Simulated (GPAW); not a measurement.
## N/W(110): dipole along the normal against field, fitted and tested on a withheld row

System: N/W(110), 4 W and 1 N in the cell. Cell as run: a = 2.737, b = 2.737, c = 22.561 Å, angles 90.0, 90.0, 70.5°, 5 atoms. From the study “Screening of a field by N/W(110)”.

Method: GPAW, PAW setups; slab in vacuum, relaxation; induced dipole against applied field (GPAW 26.7.0). Settings shared by all rows: cutoff 500 eV. The in-plane lattice was kept as typed, which isn't the functional's own and leaves some strain; spin-orbit coupling and temperature are left out.

Results; the value marked ? is withheld:

```
field (V/Å)  dipole along the normal (e·Å)
       -0.2                        -0.1469
       -0.1                        -0.1056
      -0.05                        -0.0850
          0                        -0.0639
       0.05                        -0.0436
        0.1                        -0.0229
        0.2                         0.0186
        0.3                              ?
```

Q: Fit the rows given and predict the dipole along the normal at field = 0.3 V/Å.

**Law.** In a weak field the induced dipole is proportional to the field, so the points should lie on a straight line whose intercept is the permanent dipole. In symbols, p = c0 + c1 F, with dipole along the normal in e·Å.

**Fit.** Least squares on 7 rows: the means are -3.9651e-18 for F and -0.0641857 for the value; the sums about the means are Sxx = 0.105 and Sxy = 0.04344. So c1 = Sxy/Sxx = 0.413714 and c0 = -0.0641857 − c1 × (-3.9651e-18) = -0.064186.

```csv
field (V/Å),computed,fit,computed − fit
-0.2,-0.1469,-0.14693,0.00003
-0.1,-0.1056,-0.10556,-0.00004
-0.05,-0.0850,-0.08487,-0.00013
0,-0.0639,-0.06419,0.00029
0.05,-0.0436,-0.04350,-0.00010
0.1,-0.0229,-0.02281,-0.00009
0.2,0.0186,0.01856,0.00004
```

The slope, 0.414 e Å²/V, is the response of the cell; times 14.40 eV Å it is a polarisability volume α of 5.96 Å³. Over the cell's area of 7.061 Å², 4πα/A = 10.6 Å, which in a slab model is d (1 − 1/ε).

**Prediction.** At field = 0.3 V/Å the law predicts 0.05993 e·Å. The computed value is 0.0602 e·Å, 0.00027 above the prediction (0.5 % of it). The row lies beyond the fitted rows, so this is an extrapolation. The miss is 2.1 times the rms residual of the fit, 0.00013.

Wall times in the study that this comes from, which may hold more runs than are used here (GPAW, whole script, PBE, W4N, 5 atoms, k-mesh 12×12, cutoff 500 eV): 8 runs, 4.2 to 8.4 min each, on 1 thread of Arm Neoverse V1, shared host.

[Logs are printed without paths, hosts, clocks, repeated set-up lines and the standing remarks that a program may print on its own settings, such as how far it seeks lower states.]

[Hosts, paths, dates, database ids (printed as entryN), source tags and the programs' standing remarks are cut or masked in the printed files.]
